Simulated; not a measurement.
**Bands, cutoff and cost in G0W0 for ZnWO4 (P2/c)**

Wanted: a G0W0 gap for ZnWO4 (P2/c) that is converged in bands and cutoff, or an estimate of the limit.

Program: an electronic-structure code. Level of theory: G0W0 on LDA, plane waves, PAW. Results are calculated unless marked as measured.

**1. Set-up**

It takes space group P2/c (No. 13, monoclinic). Conventional cell: a = 4.699 Å, b = 5.729 Å, c = 4.937 Å, α = 90.00°, β = 90.61°, γ = 90.00°. Nearest to Zn lie 6 O at 2.03 to 2.23 Å. Nearest to W lie 6 O at 1.80 to 2.14 Å. Nearest to O lie 2 W at 1.92 to 2.14 Å and 1 Zn at 2.03 Å. O has 1 W at 1.80 Å and 2 Zn at 2.09 to 2.23 Å nearest. Farther neighbours and most contacts between anions are not listed.

The cell and positions come from the Crystallography Open Database and are kept as given unless a step says otherwise. Spin-orbit coupling is left out unless a step names it. The default PAW set here is soft_2. Its files were made with PBE.

**2. 100 empty bands, screening to 48 eV**

Now the one-shot GW correction: screening in the RPA, then the self-energy of the levels asked for.

input.yaml reads:

```yaml
crystal:
  lattice:
    - [4.6986, 0.0, 0.0]
    - [0.0, 5.7293, 0.0]
    - [-0.052988409, 0.0, 4.9364156144]
  atoms:
    - { symbol: Zn, position: [0.5, 0.684, 0.25] }
    - { symbol: Zn, position: [0.5, 0.316, 0.75] }
    - { symbol: W, position: [0.0, 0.18258, 0.25] }
    - { symbol: W, position: [0.0, 0.81742, 0.75] }
    - { symbol: O, position: [0.2169, 0.1051, 0.9363] }
    - { symbol: O, position: [0.7831, 0.1051, 0.5637] }
    - { symbol: O, position: [0.7831, 0.8949, 0.0637] }
    - { symbol: O, position: [0.2169, 0.8949, 0.4363] }
    - { symbol: O, position: [0.2565, 0.3777, 0.3996] }
    - { symbol: O, position: [0.7435, 0.3777, 0.1004] }
    - { symbol: O, position: [0.7435, 0.6223, 0.6004] }
    - { symbol: O, position: [0.2565, 0.6223, 0.8996] }
kpoints:
  mp_grid: { grid: [4, 2, 4] }
hamiltonian:
  xc: lda
scf:
  occupations: { method: fixed }
gw:
  n_empty_bands: 100
  ecut_chi: 48
  qp_bands: [v4, c4]
  qp_kpoints: band_edges
  screening: { model: contour_deformation }
```

Started as:

```bash
> dft run input.yaml --threads 3 --pin off --max-ram 92160MiB --backend cuda --events-out ev --progress --plain --runs-dir out --devices 1 --max-vram 13GiB
```

Numbers of over 12 decimals in the logs are rounded to 6 here.

The program printed:

```text
GPUs: using 1 of 1 available (devices: 1).
Engine: dft, x86_64-unknown-linux-gnu
Pseudopotentials: kind: paw
Pseudopotential: Zn, paw, valence charge 12, recommended cutoff 420 eV (normal), Zn.paw
Pseudopotential: W, paw, valence charge 14, recommended cutoff 420 eV (normal), W.paw
Pseudopotential: O, paw, valence charge 6, recommended cutoff 420 eV (normal), O.paw
Functional definition: SPW92
  exchange = slater_x
  correlation = pw_c
device memory: the entry about to start is reckoned to put 2.2 GiB on a device that reports 57.5 GiB free (of which the cap on the GPU budget leaves the run 13.0 GiB)
GPU FFT provider: cuFFT
GPU libraries: cuBLAS 13.8.2, cuFFT 12.4.0, cuSOLVER 12.3.4
Crystal: 12 atoms, lattice volume = 132.887 Å³
Basis set: ecut = 420 eV, 2605 PW (Γ)
Bands: 62, of which v1, the nominal top of the filled ones, is band 50 counted from 1 (49 counted from 0)
Symmetry: 4 space group operations
Space group: P2/c (ITA 13), of the structure as read, at distance tolerance 5.1e-5 Å
k-points: 20 of 32
Non-local potential: Zn, projectors of the file, l = 0: 2, l = 1: 2, l = 2: 3, l = 3: 1
Non-local potential: W, projectors of the file, l = 0: 3, l = 1: 2, l = 2: 2, l = 3: 1
Non-local potential: O, projectors of the file, l = 0: 2, l = 1: 2, l = 2: 1
PAW form: soft (Blöchl's): semilocal exchange-correlation on the pseudo side does not see the compensation charge
PAW frozen core: Zn, regenerated for the run's functional, and the local potential with it (the file was generated under x = pbe(κ = 0.804, μ = 0.219515), c = pbe(β = 0.066725))
PAW frozen core: W, regenerated for the run's functional, and the local potential with it (the file was generated under x = pbe(κ = 0.804, μ = 0.219515), c = pbe(β = 0.066725))
PAW frozen core: O, regenerated for the run's functional, and the local potential with it (the file was generated under x = pbe(κ = 0.804, μ = 0.219515), c = pbe(β = 0.066725))
PAW one-centre angular grid: Zn, 590 points (default); XC on 64 Gauss nodes
PAW one-centre angular grid: W, 590 points (default); XC on 64 Gauss nodes
PAW one-centre angular grid: O, 110 points (default); XC on 64 Gauss nodes
Initial density: superposition of atomic densities (neutral atoms: chi_scale 0, normalization atom), corrected by the library's trained network
Initial wavefunctions: pseudopotential atomic-orbital guess
GPU buffer pool allocated for 46080 grid points (all kernels)
GPU transforms: local potential and band sums: pruned to the plane-wave sphere, on 32×40×36
Functional: x = slater, c = lda
SCF iter   1: F=—  HF=-31197.951678 eV  |F-HF|=—  |Δ(HF+E_count)|=         —  Δρ=2.18e-2  dr2=5.83e-1  ethr=1.77e-3  ⟨swp⟩=5.0  Hψ=4366  notcnv=0  defer=191
preconditioner: auto → Resta (q_TF=auto, 2.602 Å⁻¹)  ε∞=7.5  [insulator: Δε(μ)=2.608 eV  Ē_g=11.545 eV  n_scr=38 (ndim 8)  ℏωp=29.5 eV  f_vac=0.028  ε∞_Penn≈7.5]
SCF iter   2: F=—  HF=-31197.836541 eV  |F-HF|=—  |Δ(HF+E_count)|=   1.15e-1  Δρ=6.97e-3  dr2=6.62e-2  ethr=5.83e-4  ⟨swp⟩=2.6  Hψ=2207  notcnv=0  defer=187
SCF iter   3: F=—  HF=-31197.825088 eV  |F-HF|=—  |Δ(HF+E_count)|=   1.15e-2  Δρ=2.86e-3  dr2=8.33e-3  ethr=6.62e-5  ⟨swp⟩=2.0  Hψ=1838  notcnv=0  defer=199
SCF iter   4: F=—  HF=-31197.823310 eV  |F-HF|=—  |Δ(HF+E_count)|=   1.78e-3  Δρ=1.44e-3  dr2=2.67e-3  ethr=8.33e-6  ⟨swp⟩=2.0  Hψ=1881  notcnv=0  defer=200
SCF iter   5: F=—  HF=-31197.822777 eV  |F-HF|=—  |Δ(HF+E_count)|=   5.32e-4  Δρ=2.93e-4  dr2=7.85e-5  ethr=2.67e-6  ⟨swp⟩=2.0  Hψ=1841  notcnv=0  defer=200
SCF iter   6: F=—  HF=-31197.822787 eV  |F-HF|=—  |Δ(HF+E_count)|=   9.41e-6  Δρ=1.00e-4  dr2=1.26e-5  ethr=7.85e-8  ⟨swp⟩=2.0  Hψ=1939  notcnv=0  defer=120
SCF iter   7: F=—  HF=-31197.822786 eV  |F-HF|=—  |Δ(HF+E_count)|=   6.50e-7  Δρ=4.43e-5  dr2=2.26e-6  ethr=1.26e-8  ⟨swp⟩=2.0  Hψ=1785  notcnv=0  defer=120
SCF iter   8: F=—  HF=-31197.822786 eV  |F-HF|=—  |Δ(HF+E_count)|=   6.87e-7  Δρ=1.49e-5  dr2=2.86e-7  ethr=2.26e-9  ⟨swp⟩=2.0  Hψ=1857  notcnv=0  defer=120
SCF iter   9: F=-31197.822786 eV  HF=-31197.822786 eV  |F-HF|=6.69e-10  |Δ(HF+E_count)|=   1.68e-8  Δρ=3.98e-6  dr2=2.82e-8  ethr=1.00e-10  ⟨swp⟩=9.4  Hψ=4056  notcnv=0
SCF 1 converged in 9 iterations: F = -31197.822786 eV  dr2 = 2.82e-8
  greatest PAW one-centre occupation: 1.000 electrons in one spin orbital (limit 2), on the W atom at site 3 (counted from 0), in its partial waves of l = 0
device memory: the entry about to start is reckoned to put 2.2 GiB (of the 2.5 GiB reckoned in all, the device holds 0.2 GiB already) on a device that reports 57.5 GiB free (of which the cap on the GPU budget leaves the run 12.8 GiB)
NSCF: frozen V_eff on 20 k-points, pencils in batches of 32, up to order 248
the band table was solved once the SCF had ended and its energy, with any forces and stress, was formed, with the checks that follow a solve (4732 applications of the Hamiltonian). They found nothing against the state; the energy, forces and stress were not computed again (output.eigenvalues in the input reference)
device memory: the entry about to start is reckoned to put 4.0 GiB on a device that reports 57.7 GiB free (of which the cap on the GPU budget leaves the run 13.0 GiB)
NSCF: frozen V_eff on 20 k-points
G₀W₀ screening: q 1/20
[... further progress lines ...]
device memory: the entry about to start is reckoned to put 0.7 GiB on a device that reports 57.3 GiB free (of which the cap on the GPU budget leaves the run 13.0 GiB)
NSCF: frozen V_eff on 1 k-points
device memory: the entry about to start is reckoned to put 0.7 GiB on a device that reports 57.3 GiB free (of which the cap on the GPU budget leaves the run 13.0 GiB)
NSCF: frozen V_eff on 1 k-points
SCF converged after 9 iterations
Free energy (F): -31197.822786 eV
Harris-Foulkes:  -31197.822786 eV  (|F-HF|=6.69e-10)
Internal energy: -31197.822786 eV  (E = F + TS)
E sigma→0 (E₀):  -31197.822786 eV
Fermi energy:    8.205769 eV
--- Per-component energies (eV) ---
  E_band       = -417.630284
  E_kinetic    = 2543.608079
  E_local      = -7885.306016  (includes V_loc(G=0)·N_el)
  E_nonlocal   = 1653.994063
  E_hartree    = 2978.200593
  E_xc         = -1370.913982
  E_vxc        = -1317.791689  (∫ρ·V_xc dr)
  E_paw        = -21318.805889  (= ΣΔE_a)
  E_vpaw       = -1368.561235  (= ΣTr[D̂ρ^β])
  E_aug_tail   = 0.019116  (compensation charges beyond the density's cutoff)
  E_ewald      = -7803.074710
  E_core_change = 4.455960  (= ΣΔE_core)
  E_smearing   = -0.000000  (= −TS)
  E_closure    = -0.000000  (closes the sum)
  Σ components = -31197.822786   (vs F -31197.822786, Δ=0.00e0)
--- Band table (eV; the first three rows and the last of 20) ---
  k-point 0: bands = [... 46 lower, 7.5132, 7.8581, 7.9306, 7.9533, 11.5254, 11.9795, 12.0122, 12.0207, ... 8 higher]
  k-point 1: bands = [... 46 lower, 7.5656, 7.7546, 7.9647, 8.1827, 11.6330, 11.7213, 11.8705, 11.9678, ... 8 higher]
  k-point 2: bands = [... 46 lower, 7.6864, 7.6864, 8.0977, 8.0977, 11.5652, 11.5652, 12.0096, 12.0096, ... 8 higher]
  k-point 19: bands = [... 46 lower, 7.3373, 7.3373, 7.8677, 7.8677, 11.8354, 11.8354, 12.0857, 12.0857, ... 8 higher]
--- G₀W₀: contour deformation, 6 samples at zero and on the imaginary axis and 1 off it, 32 q-points, 100 empty bands' worth ---
  eigenvalues of the whole cell's RPA ε∞ on this k-mesh (on a slab, of 1 + 4πα/V) = 5.0896, 5.1726, 5.7711; static W/v taken at q = 0 is 0.190354
  gw.qp_kpoints: band_edges: 20 of 20 stored k-points solved, in 1 pass; an edge of the gap read off the rows below is read off those points alone
    ik  band        ε_KS         Σx   Σc(E_QP)       V_xc       Z   E_QP_lin       E_QP  E_QP is
     0    47      7.5132   -27.9638     5.1085   -22.5730  0.7421     7.2294     7.2309  root
     0    48      7.8581   -29.6115     5.0140   -24.2630  0.7523     7.5218     7.5236  root
     0    49      7.9306   -26.3304     5.0177   -21.2681  0.7422     7.8860     7.8860  root
     0    50      7.9533   -27.6096     4.9031   -22.5684  0.7502     7.8150     7.8153  root
     0    51     11.5254   -15.7356    -3.6191   -21.0212  0.7845    13.2341    13.1919  root
     0    52     11.9795   -16.3338    -3.9970   -22.0529  0.7779    13.7560    13.7016  root
     0    53     12.0122   -17.7577    -3.7749   -23.1896  0.7720    13.7217    13.6692  root
     0    54     12.0207   -16.5655    -3.9860   -22.2935  0.7719    13.8221    13.7626  root
     1    47      7.5656   -26.0675     4.8383   -21.1772  0.7419     7.5136     7.5137  root
     1    48      7.7546   -27.2302     4.8981   -22.2012  0.7452     7.6235     7.6238  root
     1    49      7.9647   -28.4342     4.9683   -23.2237  0.7479     7.7215     7.7224  root
     1    50      8.1827   -30.0562     4.9476   -24.7764  0.7565     7.8488     7.8505  root
     1    51     11.6330   -15.6006    -3.9034   -21.1654  0.7846    13.3384    13.2945  root
     1    52     11.7213   -15.6042    -3.7941   -21.0783  0.7828    13.4475    13.4013  root
     1    53     11.8705   -16.3317    -3.9187   -21.9678  0.7806    13.6382    13.5879  root
     1    54     11.9678   -17.2645    -3.7722   -22.7110  0.7736    13.6942    13.6421  root
     2    47      7.6864   -26.9487     4.8728   -22.0161  0.7473     7.6266     7.6267  root
     2    48      7.6864   -26.9487     4.8728   -22.0161  0.7473     7.6266     7.6267  root
     2    49      8.0977   -30.8978     4.9774   -25.4664  0.7555     7.6406     7.6437  root
     2    50      8.0977   -30.8978     4.9774   -25.4664  0.7555     7.6406     7.6437  root
     2    51     11.5652   -15.5577    -3.7886   -20.9807  0.7892    13.2395    13.1995  root
     2    52     11.5652   -15.5577    -3.7886   -20.9807  0.7892    13.2395    13.1995  root
     2    53     12.0096   -16.5197    -3.9042   -22.1326  0.7733    13.7743    13.7183  root
     2    54     12.0096   -16.5197    -3.9042   -22.1326  0.7733    13.7743    13.7183  root
[...]
19    47      7.3373   -28.3251     5.1271   -22.8681  0.7446     7.0053     7.0074  root
    19    48      7.3373   -28.3251     5.1271   -22.8681  0.7446     7.0053     7.0074  root
    19    49      7.8677   -27.7005     5.0344   -22.4698  0.7448     7.6707     7.6714  root
    19    50      7.8677   -27.7005     5.0344   -22.4698  0.7448     7.6707     7.6714  root
    19    51     11.8354   -15.7907    -4.1617   -21.6521  0.7801    13.5875    13.5351  root
    19    52     11.8354   -15.7907    -4.1617   -21.6521  0.7801    13.5875    13.5351  root
    19    53     12.0857   -16.7246    -3.8577   -22.2176  0.7769    13.7704    13.7210  root
    19    54     12.0857   -16.7246    -3.8577   -22.2176  0.7769    13.7704    13.7210  root
```

The job ended after 20 s (1 × NVIDIA H100 80GB HBM3 (shared by 6 runs) with 3 threads of AMD EPYC 7R13 (Zen 3), shared host; peak memory 1.3 GiB).

This step gave:

```
bands summed                                 : 150
RPA ε∞ on this mesh (eigenvalues)            : 5.090, 5.173, 5.771
plane waves in the screening matrix          : 95
q-points in the mesh                         : 32
G0W0 gap on the mesh                         : 4.688 eV
k of the valence top                         : 0.25, 0, -0.25
k of the conduction bottom                   : 0, -0.5, 0
starting gap on the mesh                     : 2.852 eV
Z at the valence top                         : 0.7495
Z at the conduction bottom                   : 0.7913
least direct G0W0 gap on the computed points : 4.804 eV
```

The gap on the mesh goes from 2.85 eV to 4.69 eV, a correction of +1.84 eV, though a band edge has moved to another state.

**3. 283 empty bands, screening to 96 eV**

Bands and screening cutoff are moved together, since each hides the error of the other.

input.yaml: that of step 2 with these lines changed.

```diff
@@ -25,4 +25,4 @@
 gw:
-  n_empty_bands: 100
-  ecut_chi: 48
+  n_empty_bands: 283
+  ecut_chi: 96
   qp_bands: [v4, c4]
```

The program printed:

```text
GPUs: using 1 of 1 available (devices: 1).
[...]
GPU FFT provider: cuFFT
GPU libraries: cuBLAS 13.8.2, cuFFT 12.4.0, cuSOLVER 12.3.4
Crystal: 12 atoms, lattice volume = 132.887 Å³
Basis set: ecut = 420 eV, 2605 PW (Γ)
Bands: 62, of which v1, the nominal top of the filled ones, is band 50 counted from 1 (49 counted from 0)
Symmetry: 4 space group operations
[...]
k-points: 20 of 32
[...]
GPU buffer pool allocated for 46080 grid points (all kernels)
[...]
SCF iter   1: F=—  HF=-31197.951678 eV  |F-HF|=—  |Δ(HF+E_count)|=         —  Δρ=2.18e-2  dr2=5.83e-1  ethr=1.77e-3  ⟨swp⟩=5.0  Hψ=4366  notcnv=0  defer=191
[...]
SCF iter   9: F=-31197.822786 eV  HF=-31197.822786 eV  |F-HF|=6.69e-10  |Δ(HF+E_count)|=   1.68e-8  Δρ=3.98e-6  dr2=2.82e-8  ethr=1.00e-10  ⟨swp⟩=9.4  Hψ=4056  notcnv=0
SCF 1 converged in 9 iterations: F = -31197.822786 eV  dr2 = 2.82e-8
[...]
NSCF: frozen V_eff on 20 k-points, pencils in batches of 32, up to order 248
[...]
NSCF: frozen V_eff on 20 k-points
G₀W₀ screening: q 1/20
[... further progress lines ...]
[...]
SCF converged after 9 iterations
Free energy (F): -31197.822786 eV
[...]
Internal energy: -31197.822786 eV  (E = F + TS)
E sigma→0 (E₀):  -31197.822786 eV
Fermi energy:    8.205769 eV
[...]
--- Band table (eV; the first three rows and the last of 20) ---
  k-point 0: bands = [... 46 lower, 7.5132, 7.8581, 7.9306, 7.9533, 11.5254, 11.9795, 12.0122, 12.0207, ... 8 higher]
  k-point 1: bands = [... 46 lower, 7.5656, 7.7546, 7.9647, 8.1827, 11.6330, 11.7213, 11.8705, 11.9678, ... 8 higher]
  k-point 2: bands = [... 46 lower, 7.6864, 7.6864, 8.0977, 8.0977, 11.5652, 11.5652, 12.0096, 12.0096, ... 8 higher]
  k-point 19: bands = [... 46 lower, 7.3373, 7.3373, 7.8677, 7.8677, 11.8354, 11.8354, 12.0857, 12.0857, ... 8 higher]
[...]
bands read: the sum over 333 bands ends inside a degenerate multiplet in 4 slots, whose members it reads at an even weight; the widest, k=2: bands 333 to 334 (counted from 1) at 1/2 each
[...]
0    47      7.5132   -27.9638     5.0218   -22.5730  0.7335     7.1417     7.1442  root
     0    48      7.8581   -29.6115     4.9609   -24.2630  0.7433     7.4681     7.4705  root
     0    49      7.9306   -26.3304     4.8455   -21.2681  0.7337     7.7130     7.7138  root
     0    50      7.9533   -27.6096     4.7801   -22.5684  0.7414     7.6912     7.6923  root
     0    51     11.5254   -15.7356    -3.9708   -21.0212  0.7779    12.8643    12.8403  root
     0    52     11.9795   -16.3338    -4.3707   -22.0529  0.7710    13.3583    13.3278  root
     0    53     12.0122   -17.7577    -4.1167   -23.1896  0.7642    13.3577    13.3275  root
     0    54     12.0207   -16.5655    -4.3471   -22.2935  0.7647    13.4355    13.4016  root
[...]
19    51     11.8354   -15.7907    -4.5356   -21.6521  0.7738    13.1904    13.1612  root
    19    52     11.8354   -15.7907    -4.5356   -21.6521  0.7738    13.1904    13.1612  root
    19    53     12.0857   -16.7246    -4.1976   -22.2176  0.7697    13.4095    13.3810  root
    19    54     12.0857   -16.7246    -4.1976   -22.2176  0.7697    13.4095    13.3810  root
```

Elapsed: 22 s, on 1 × NVIDIA H100 80GB HBM3 (shared by 6 runs) with 3 threads; peak memory 1.7 GiB.

This step gave:

- bands summed: 333
- RPA ε∞ on this mesh (eigenvalues): 5.081, 5.184, 5.760
- plane waves in the screening matrix: 277
- q-points in the mesh: 32
- G0W0 gap on the mesh: 4.406 eV
- k of the valence top: 0.25, 0, -0.25
- k of the conduction bottom: 0, -0.5, 0
- starting gap on the mesh: 2.852 eV
- Z at the valence top: 0.7402
- Z at the conduction bottom: 0.7853
- least direct G0W0 gap on the computed points: 4.458 eV

Against the run with 4×2×4 mesh, 100 empty bands, screening to 48 eV, the gap moves by −0.28 eV.

**4. 610 empty bands, screening to 160 eV**

input.yaml: that of step 3 with these lines changed.

```diff
@@ -25,4 +25,4 @@
 gw:
-  n_empty_bands: 283
-  ecut_chi: 96
+  n_empty_bands: 610
+  ecut_chi: 160.0
   qp_bands: [v4, c4]
```

The program printed:

```text
GPUs: using 1 of 1 available (devices: 1).
[...]
GPU FFT provider: cuFFT
GPU libraries: cuBLAS 13.8.2, cuFFT 12.4.0, cuSOLVER 12.3.4
Crystal: 12 atoms, lattice volume = 132.887 Å³
Basis set: ecut = 420 eV, 2605 PW (Γ)
Bands: 62, of which v1, the nominal top of the filled ones, is band 50 counted from 1 (49 counted from 0)
Symmetry: 4 space group operations
[...]
k-points: 20 of 32
[...]
0    54     12.0207   -16.5655    -4.6014   -22.2935  0.7606    13.1689    13.1473  root
[...]
19    51     11.8354   -15.7907    -4.7778   -21.6521  0.7701    12.9377    12.9188  root
    19    52     11.8354   -15.7907    -4.7778   -21.6521  0.7701    12.9377    12.9188  root
    19    53     12.0857   -16.7246    -4.4469   -22.2176  0.7658    13.1495    13.1316  root
    19    54     12.0857   -16.7246    -4.4469   -22.2176  0.7658    13.1495    13.1316  root
[key lines of the parts left out:]
SCF converged after 9 iterations
Free energy (F): -31197.822786 eV
Fermi energy:    8.205769 eV
```

Elapsed: 97 s, on 1 × NVIDIA H100 80GB HBM3 (shared by 6 runs) with 3 threads; peak memory 2.8 GiB.

This step gave:

| Property | Result |
| --- | --- |
| bands summed | 660 |
| RPA ε∞ on this mesh (eigenvalues) | 5.045, 5.162, 5.711 |
| plane waves in the screening matrix | 603 |
| G0W0 gap on the mesh | 4.395 eV |
| k of the valence top | 0.25, 0, -0.25 |
| k of the conduction bottom | 0, -0.5, 0 |
| starting gap on the mesh | 2.852 eV |
| least direct G0W0 gap on the computed points | 4.442 eV |

Against the run with 4×2×4 mesh, 283 empty bands, screening to 96 eV, the gap moves by −0.011 eV.

[end of part 1 of 2]

[Paths, hosts, dates, memory and timing lines, banners, echoed tables and standing remarks are left out of the program output.]

[Logs are printed without paths, hosts, clocks, repeated set-up lines and the standing remarks that a program may print on its own settings, such as how far it seeks lower states.]

[Runs of the session that timed out or met a known fault of the program may be left out.]

[Cells called generated may have been cut or substituted from an entry of the Crystallography Open Database or the Materials Project.]

[Hosts, paths, dates, database ids (printed as entryN), source tags and the programs' standing remarks are cut or masked in the printed files.]
